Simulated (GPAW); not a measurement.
## H2 in line between two Mo chains: converging a transmission

Aim: the cheapest settings that leave the conductance of H2 in line between two Mo chains unchanged.

Method: GPAW LCAO, PAW setups; Landauer transmission from Green's functions with principal layers (ASE), zero bias, in GPAW 26.7.0.

### Step 1. The structure

The cell holds 16 atoms: 14 Mo and 2 H. Cell: a = 9.000 Å, b = 9.000 Å, c = 32.863 Å, α = 90.0°, β = 90.0°, γ = 90.0°. Regions: left lead, 7 atoms (7 Mo); channel, 2 atoms (2 H); right lead, 7 atoms (7 Mo). Vacuum lies along a and b. The structure is stacked along c, and the current runs across the ab planes.

### Step 2. The reference run

All settings start at ordinary values; they are then varied in turn, with meshes following the cell where its length changes.

Contents of run.py:

```python
import json
import numpy as np
from ase import Atoms
from ase.transport.calculators import TransportCalculator
from gpaw import GPAW, FermiDirac
from gpaw.lcao.tools import get_lcao_hamiltonian
from scipy.linalg import eigh

# The junction with lead layers at both ends, along the third cell vector
device = Atoms(
    ['Mo', 'Mo', 'Mo', 'Mo', 'Mo', 'Mo', 'Mo', 'H', 'H', 'Mo', 'Mo', 'Mo', 'Mo', 'Mo', 'Mo', 'Mo'],
    positions=[
        [4.50000, 4.50000, 1.12500],
        [4.50000, 4.50000, 3.37500],
        [4.50000, 4.50000, 5.62500],
        [4.50000, 4.50000, 7.87500],
        [4.50000, 4.50000, 10.12500],
        [4.50000, 4.50000, 12.37500],
        [4.50000, 4.50000, 14.62500],
        [4.50000, 4.50000, 16.00640],
        [4.50000, 4.50000, 16.85640],
        [4.50000, 4.50000, 18.23780],
        [4.50000, 4.50000, 20.48780],
        [4.50000, 4.50000, 22.73780],
        [4.50000, 4.50000, 24.98780],
        [4.50000, 4.50000, 27.23780],
        [4.50000, 4.50000, 29.48780],
        [4.50000, 4.50000, 31.73780]],
    cell=[[9.0, 0.0, 0.0], [0.0, 9.0, 0.0], [0.0, 0.0, 32.8628]],
    pbc=True)

# One principal layer of the lead: the first 5 atoms of the device
lead = Atoms(
    ['Mo', 'Mo', 'Mo', 'Mo', 'Mo'],
    positions=[
        [4.50000, 4.50000, 1.12500],
        [4.50000, 4.50000, 3.37500],
        [4.50000, 4.50000, 5.62500],
        [4.50000, 4.50000, 7.87500],
        [4.50000, 4.50000, 10.12500]],
    cell=[[9.0, 0.0, 0.0], [0.0, 9.0, 0.0], [0.0, 0.0, 11.25]],
    pbc=True)

settings = dict(mode='lcao', basis='dzp', xc='PBE', h=0.2,
                occupations=FermiDirac(0.1), maxiter=250,
                mixer=dict(beta=0.1, nmaxold=8, weight=100.0),
                convergence=dict(density=0.0001))
energies = np.arange(-2, 2 + 1e-9, 0.05)
eta = 0.0001
n1, n2 = 1, 1
# k and -k transmit alike, so half of the mesh across the current serves
mesh = [(i, j) for i in range(n1) for j in range(n2) if (i, j) <= (-i % n1, -j % n2)]
weights = np.array([1 if (i, j) == (-i % n1, -j % n2) else 2 for i, j in mesh]) / (n1 * n2)

# [... helper functions left out ...]
fermi_lead = ground_state(lead, (1, 1, 10), 'lead.txt')
fermi_device = ground_state(device, (1, 1, 3), 'device.txt')
# [... loop over the mesh left out, but for ...]
        # Shift the lead onto the potential of the device's first layer
        shift = ((H[:, 0, 0] - H0[:, 0, 0]) / S0[0, 0]).real.mean()
# [...]
kT = 8.617333e-5 * 200
bias = [0.1, 0.2, 0.5, 1.0, 1.5, 2.0]
# [... integrals and printing left out ...]
```

The run is started by

```
OMP_NUM_THREADS=1 OPENBLAS_NUM_THREADS=2 python run.py
```

Output:

```text
basis functions: device 416, principal layer 145
Fermi level: lead -2.7421 eV, device -2.7081 eV; lead shifted by -0.0080 eV
largest coupling past the next layer 2.80e-05 eV, largest misfit of the first layer 0.138 eV
  E-E_F (eV)   T (one spin)  [channel counts left out]
    -2.000    1.1368e+00
    -1.950    1.1425e+00
    -1.900    1.1478e+00
    -1.850    1.1530e+00
    -1.800    1.1579e+00
    -1.750    1.1625e+00
    -1.700    1.1666e+00
    -1.650    1.1705e+00
    -1.600    1.1732e+00
    -1.550    1.1734e+00
    -1.500    1.4554e+00
    -1.450    1.1931e+00
    -1.400    1.2085e+00
    -1.350    1.2217e+00
    -1.300    1.2350e+00
    -1.250    1.2488e+00
[...]
1.650    2.1701e+00
     1.700    2.2411e+00
     1.750    2.3350e+00
     1.800    2.4651e+00
     1.850    2.6515e+00
     1.900    2.9097e+00
     1.950    3.0619e+00
     2.000    1.0938e+00
conductance at 200 K: 1.7538 G0 a cell; thermopower -0.4719 uV/K
current from the zero-bias T(E) at 0.1 V: 13.586 uA
current from the zero-bias T(E) at 0.2 V: 27.157 uA
current from the zero-bias T(E) at 0.5 V: 67.624 uA
current from the zero-bias T(E) at 1.0 V: 133.41 uA
current from the zero-bias T(E) at 1.5 V: 196.48 uA
current from the zero-bias T(E) at 2.0 V: 257.56 uA
```

Run time: 7.3 min. Hardware: 2 threads of Intel Xeon Platinum 8259CL at 2.50GHz (Skylake/Cascade Lake), shared host; peak memory 1.4 GiB.

Numbers from this step:

```yaml
conductance: 1.754 G₀
largest_coupling_past_the_next_principal_layer: 2.80e-5 eV
largest_misfit_of_the_first_principal_layer: 0.1385 eV
shift_that_aligns_the_lead: -0.008000 eV
basis_functions_of_the_junction: 416
basis_functions_of_a_principal_layer: 145
transmission_at_the_fermi_level_one_spin: 1.754
```

One spin. The transmission, zone mean by energy, zero at the Fermi level:

energy (eV), transmission, zone mean and a bar from the least value:
```
    -2.00       1.14 #
    -1.85       1.15 #
    -1.70       1.17 #
    -1.60       1.17 #
    -1.50       1.46 ######
    -1.45       1.19 ##
    -1.30       1.24 ##
    -1.15       1.28 ###
    -1.05       1.31 ###
    -0.90       1.35 ####
    -0.75       1.42 #####
    -0.60       1.50 ######
    -0.50       1.55 #######
    -0.35       1.63 ########
    -0.20       1.70 #########
    -0.05       1.75 ##########
     0.00       1.75 ##########
     0.05       1.76 ##########
     0.20       1.78 ##########
     0.35       1.78 ##########
     0.50       1.77 ##########
     0.60       1.77 ##########
     0.75       1.77 ##########
     0.90       1.79 ###########
     1.05       1.82 ###########
     1.15       1.85 ############
     1.30       1.91 ############
     1.45       2.00 ##############
     1.60       2.12 ################
     1.70       2.24 #################
     1.85       2.65 ########################
     1.95       3.06 ##############################
     2.00       1.09
```

Not self-consistent under bias; the bias window is split evenly. Current through one cell, from the zero-bias transmission against bias:

```
bias (V)  current through one cell, from the zero-bias transmission (μA)
   0.100                                                            13.6
   0.200                                                            27.2
   0.500                                                            67.6
   1.000                                                             133
   1.500                                                             196
   2.000                                                             258
```

Couplings past the next layer reach 2.8e-5 eV, small enough to drop; the matrix elements of the cell's first layer differ from the bulk lead's by up to 0.14 eV. That layer keeps its own values in the calculation, and only beyond it is the lead taken as perfect. The Fermi levels of lead and junction count from different zeros of potential, one for each periodic cell; with both set to zero, the small remaining shift is what aligns them. By hand: G = 1.754 × 77.48 μS = 136 μS, a resistance of 7.36 kΩ; at 0.1 V a linear junction would pass 13.6 μA, and the integral over the bias window gives 13.6 μA.

### Step 3. Varying the width of the vacuum box

The images of the wire across the vacuum must not overlap or polarise each other.

The cell differs from the one that the last finished run ended in (a 9.000 → 5.000 Å, b 9.000 → 5.000 Å).

run.py: that of step 2 with these lines changed.

```diff
@@ -12,19 +12,19 @@
     positions=[
-        [4.50000, 4.50000, 1.12500],
-        [4.50000, 4.50000, 3.37500],
-        [4.50000, 4.50000, 5.62500],
-        [4.50000, 4.50000, 7.87500],
-        [4.50000, 4.50000, 10.12500],
-        [4.50000, 4.50000, 12.37500],
-        [4.50000, 4.50000, 14.62500],
-        [4.50000, 4.50000, 16.00640],
-        [4.50000, 4.50000, 16.85640],
-        [4.50000, 4.50000, 18.23780],
-        [4.50000, 4.50000, 20.48780],
-        [4.50000, 4.50000, 22.73780],
-        [4.50000, 4.50000, 24.98780],
-        [4.50000, 4.50000, 27.23780],
-        [4.50000, 4.50000, 29.48780],
-        [4.50000, 4.50000, 31.73780]],
-    cell=[[9.0, 0.0, 0.0], [0.0, 9.0, 0.0], [0.0, 0.0, 32.8628]],
+        [2.50000, 2.50000, 1.12500],
+        [2.50000, 2.50000, 3.37500],
+        [2.50000, 2.50000, 5.62500],
+        [2.50000, 2.50000, 7.87500],
+        [2.50000, 2.50000, 10.12500],
+        [2.50000, 2.50000, 12.37500],
+        [2.50000, 2.50000, 14.62500],
+        [2.50000, 2.50000, 16.00640],
+        [2.50000, 2.50000, 16.85640],
+        [2.50000, 2.50000, 18.23780],
+        [2.50000, 2.50000, 20.48780],
+        [2.50000, 2.50000, 22.73780],
+        [2.50000, 2.50000, 24.98780],
+        [2.50000, 2.50000, 27.23780],
+        [2.50000, 2.50000, 29.48780],
+        [2.50000, 2.50000, 31.73780]],
+    cell=[[5.0, 0.0, 0.0], [0.0, 5.0, 0.0], [0.0, 0.0, 32.8628]],
     pbc=True)
@@ -35,8 +35,8 @@
     positions=[
-        [4.50000, 4.50000, 1.12500],
-        [4.50000, 4.50000, 3.37500],
-        [4.50000, 4.50000, 5.62500],
-        [4.50000, 4.50000, 7.87500],
-        [4.50000, 4.50000, 10.12500]],
-    cell=[[9.0, 0.0, 0.0], [0.0, 9.0, 0.0], [0.0, 0.0, 11.25]],
+        [2.50000, 2.50000, 1.12500],
+        [2.50000, 2.50000, 3.37500],
+        [2.50000, 2.50000, 5.62500],
+        [2.50000, 2.50000, 7.87500],
+        [2.50000, 2.50000, 10.12500]],
+    cell=[[5.0, 0.0, 0.0], [0.0, 5.0, 0.0], [0.0, 0.0, 11.25]],
     pbc=True)
```

Output:

```text
basis functions: device 416, principal layer 145
Fermi level: lead 0.3068 eV, device 0.1894 eV; lead shifted by 0.0193 eV
largest coupling past the next layer 2.81e-05 eV, largest misfit of the first layer 0.153 eV
  E-E_F (eV)   T (one spin)  [channel counts left out]
    -2.000    1.0970e+00
    -1.950    1.1048e+00
    -1.900    1.1192e+00
    -1.850    1.1296e+00
    -1.800    1.1428e+00
    -1.750    1.1589e+00
    -1.700    1.1766e+00
    -1.650    1.1936e+00
    -1.600    1.2083e+00
    -1.550    1.2193e+00
    -1.500    1.2294e+00
    -1.450    1.2371e+00
    -1.400    1.2441e+00
    -1.350    1.2508e+00
    -1.300    1.2578e+00
    -1.250    1.2656e+00
[...]
1.650    1.5767e+00
     1.700    1.5798e+00
     1.750    1.5828e+00
     1.800    1.5856e+00
     1.850    1.5879e+00
     1.900    1.6056e+00
     1.950    1.5927e+00
     2.000    1.5938e+00
conductance at 200 K: 1.7391 G0 a cell; thermopower -0.2008 uV/K
current from the zero-bias T(E) at 0.1 V: 13.471 uA
current from the zero-bias T(E) at 0.2 V: 26.923 uA
current from the zero-bias T(E) at 0.5 V: 66.941 uA
current from the zero-bias T(E) at 1.0 V: 131.54 uA
current from the zero-bias T(E) at 1.5 V: 192.46 uA
current from the zero-bias T(E) at 2.0 V: 250.07 uA
```

Run time: 15 min. Hardware: 2 threads; peak memory 1.1 GiB.

This step gave:

- conductance: 1.739 G₀
- largest coupling past the next principal layer: 2.81e-5 eV
- largest misfit of the first principal layer: 0.1530 eV
- shift that aligns the lead: 0.01933 eV
- transmission at the Fermi level (one spin): 1.740

One spin. Table of transmission, zone mean by energy, zero at the Fermi level:

```
energy (eV)  transmission, zone mean
      -2.00                     1.10
      -1.90                     1.12
      -1.80                     1.14
      -1.70                     1.18
      -1.55                     1.22
      -1.45                     1.24
      -1.35                     1.25
      -1.25                     1.27
      -1.15                     1.28
      -1.05                     1.31
      -0.90                     1.36
      -0.80                     1.41
      -0.70                     1.46
      -0.60                     1.51
      -0.50                     1.57
      -0.40                     1.62
      -0.25                     1.68
      -0.15                     1.72
      -0.05                     1.74
       0.00                     1.74
       0.05                     1.74
       0.10                     1.74
       0.15                     1.74
       0.25                     1.73
       0.40                     1.70
       0.50                     1.68
       0.60                     1.65
       0.70                     1.63
       0.80                     1.61
       0.90                     1.59
       1.05                     1.58
       1.15                     1.57
       1.25                     1.56
       1.35                     1.56
       1.45                     1.56
       1.55                     1.57
       1.70                     1.58
       1.80                     1.59
       1.90                     1.61
       2.00                     1.59
```

Not self-consistent under bias; the bias window is split evenly. The current through one cell, from the zero-bias transmission by bias:

```
bias (V)  current through one cell, from the zero-bias transmission (μA)
   0.100                                                            13.5
   0.200                                                            26.9
   0.500                                                            66.9
   1.000                                                             132
   1.500                                                             192
   2.000                                                             250
```

The conductance, 1.74 G₀, lies 0.8 % below that of the base run.

### Step 4. Varying the width of the vacuum box, box 6 × 6 Å

The cell differs from the one that the last finished run ended in (a 5.000 → 6.000 Å, b 5.000 → 6.000 Å).

run.py: that of step 3 with these lines changed.

```diff
@@ -12,19 +12,19 @@
     positions=[
-        [2.50000, 2.50000, 1.12500],
-        [2.50000, 2.50000, 3.37500],
-        [2.50000, 2.50000, 5.62500],
-        [2.50000, 2.50000, 7.87500],
-        [2.50000, 2.50000, 10.12500],
-        [2.50000, 2.50000, 12.37500],
-        [2.50000, 2.50000, 14.62500],
-        [2.50000, 2.50000, 16.00640],
-        [2.50000, 2.50000, 16.85640],
-        [2.50000, 2.50000, 18.23780],
-        [2.50000, 2.50000, 20.48780],
-        [2.50000, 2.50000, 22.73780],
-        [2.50000, 2.50000, 24.98780],
-        [2.50000, 2.50000, 27.23780],
-        [2.50000, 2.50000, 29.48780],
-        [2.50000, 2.50000, 31.73780]],
-    cell=[[5.0, 0.0, 0.0], [0.0, 5.0, 0.0], [0.0, 0.0, 32.8628]],
+        [3.00000, 3.00000, 1.12500],
+        [3.00000, 3.00000, 3.37500],
+        [3.00000, 3.00000, 5.62500],
+        [3.00000, 3.00000, 7.87500],
+        [3.00000, 3.00000, 10.12500],
+        [3.00000, 3.00000, 12.37500],
+        [3.00000, 3.00000, 14.62500],
+        [3.00000, 3.00000, 16.00640],
+        [3.00000, 3.00000, 16.85640],
+        [3.00000, 3.00000, 18.23780],
+        [3.00000, 3.00000, 20.48780],
+        [3.00000, 3.00000, 22.73780],
+        [3.00000, 3.00000, 24.98780],
+        [3.00000, 3.00000, 27.23780],
+        [3.00000, 3.00000, 29.48780],
+        [3.00000, 3.00000, 31.73780]],
+    cell=[[6.0, 0.0, 0.0], [0.0, 6.0, 0.0], [0.0, 0.0, 32.8628]],
     pbc=True)
@@ -35,8 +35,8 @@
     positions=[
-        [2.50000, 2.50000, 1.12500],
-        [2.50000, 2.50000, 3.37500],
-        [2.50000, 2.50000, 5.62500],
-        [2.50000, 2.50000, 7.87500],
-        [2.50000, 2.50000, 10.12500]],
-    cell=[[5.0, 0.0, 0.0], [0.0, 5.0, 0.0], [0.0, 0.0, 11.25]],
+        [3.00000, 3.00000, 1.12500],
+        [3.00000, 3.00000, 3.37500],
+        [3.00000, 3.00000, 5.62500],
+        [3.00000, 3.00000, 7.87500],
+        [3.00000, 3.00000, 10.12500]],
+    cell=[[6.0, 0.0, 0.0], [0.0, 6.0, 0.0], [0.0, 0.0, 11.25]],
     pbc=True)
```

Output:

```text
basis functions: device 416, principal layer 145
Fermi level: lead -0.9642 eV, device -1.0223 eV; lead shifted by -0.0015 eV
largest coupling past the next layer 2.80e-05 eV, largest misfit of the first layer 0.146 eV
  E-E_F (eV)   T (one spin)  [channel counts left out]
    -2.000    1.1261e+00
    -1.950    1.1315e+00
    -1.900    1.1364e+00
    -1.850    1.1410e+00
    -1.800    1.1449e+00
    -1.750    1.1476e+00
    -1.700    1.1478e+00
    -1.650    1.1474e+00
    -1.600    1.1713e+00
    -1.550    1.1834e+00
    -1.500    1.1969e+00
    -1.450    1.2121e+00
    -1.400    1.2279e+00
    -1.350    1.2444e+00
    -1.300    1.2597e+00
    -1.250    1.2737e+00
[...]
1.650    1.8085e+00
     1.700    1.8184e+00
     1.750    1.8283e+00
     1.800    1.8384e+00
     1.850    1.8489e+00
     1.900    1.8602e+00
     1.950    1.8726e+00
     2.000    1.8865e+00
conductance at 200 K: 1.772 G0 a cell; thermopower -0.2943 uV/K
current from the zero-bias T(E) at 0.1 V: 13.726 uA
current from the zero-bias T(E) at 0.2 V: 27.435 uA
current from the zero-bias T(E) at 0.5 V: 68.26 uA
current from the zero-bias T(E) at 1.0 V: 134.18 uA
current from the zero-bias T(E) at 1.5 V: 196.53 uA
current from the zero-bias T(E) at 2.0 V: 256.15 uA
```

Elapsed: 11 min, on 2 threads; peak memory 1.1 GiB.

Numbers from this step:

| Property | Result |
| --- | --- |
| conductance | 1.772 G₀ |
| largest coupling past the next principal layer | 2.80e-5 eV |
| largest misfit of the first principal layer | 0.1459 eV |
| shift that aligns the lead | -0.001493 eV |
| transmission at the Fermi level (one spin) | 1.773 |

One spin. Transmission, zone mean against energy, zero at the Fermi level:

```
energy (eV)  transmission, zone mean
      -2.00                     1.13
      -1.90                     1.14
      -1.80                     1.14
      -1.70                     1.15
      -1.55                     1.18
      -1.45                     1.21
      -1.35                     1.24
      -1.25                     1.27
      -1.15                     1.30
      -1.05                     1.32
      -0.90                     1.37
      -0.80                     1.41
      -0.70                     1.46
      -0.60                     1.52
      -0.50                     1.58
      -0.40                     1.63
      -0.25                     1.71
      -0.15                     1.74
      -0.05                     1.77
       0.00                     1.77
       0.05                     1.78
       0.15                     1.78
       0.25                     1.77
       0.40                     1.75
       0.50                     1.74
       0.60                     1.72
       0.70                     1.71
       0.80                     1.70
       0.90                     1.70
       1.05                     1.71
       1.15                     1.72
       1.25                     1.73
       1.35                     1.75
       1.45                     1.77
       1.55                     1.79
       1.70                     1.82
       1.80                     1.84
       1.90                     1.86
       2.00                     1.89
```

Not self-consistent under bias; the bias window is split evenly. Table of current through one cell, from the zero-bias transmission by bias:

```
bias (V)  current through one cell, from the zero-bias transmission (μA)
   0.100                                                            13.7
   0.200                                                            27.4
   0.500                                                            68.3
   1.000                                                             134
   1.500                                                             197
   2.000                                                             256
```

The conductance, 1.77 G₀, lies 1.0 % above that of the base run.

(Part 1 of 4 ends here.)

[Logs are printed without paths, hosts, clocks, repeated set-up lines and the standing remarks that a program may print on its own settings, such as how far it seeks lower states.]

[Hosts, paths, dates, database ids (printed as entryN), source tags and the programs' standing remarks are cut or masked in the printed files.]
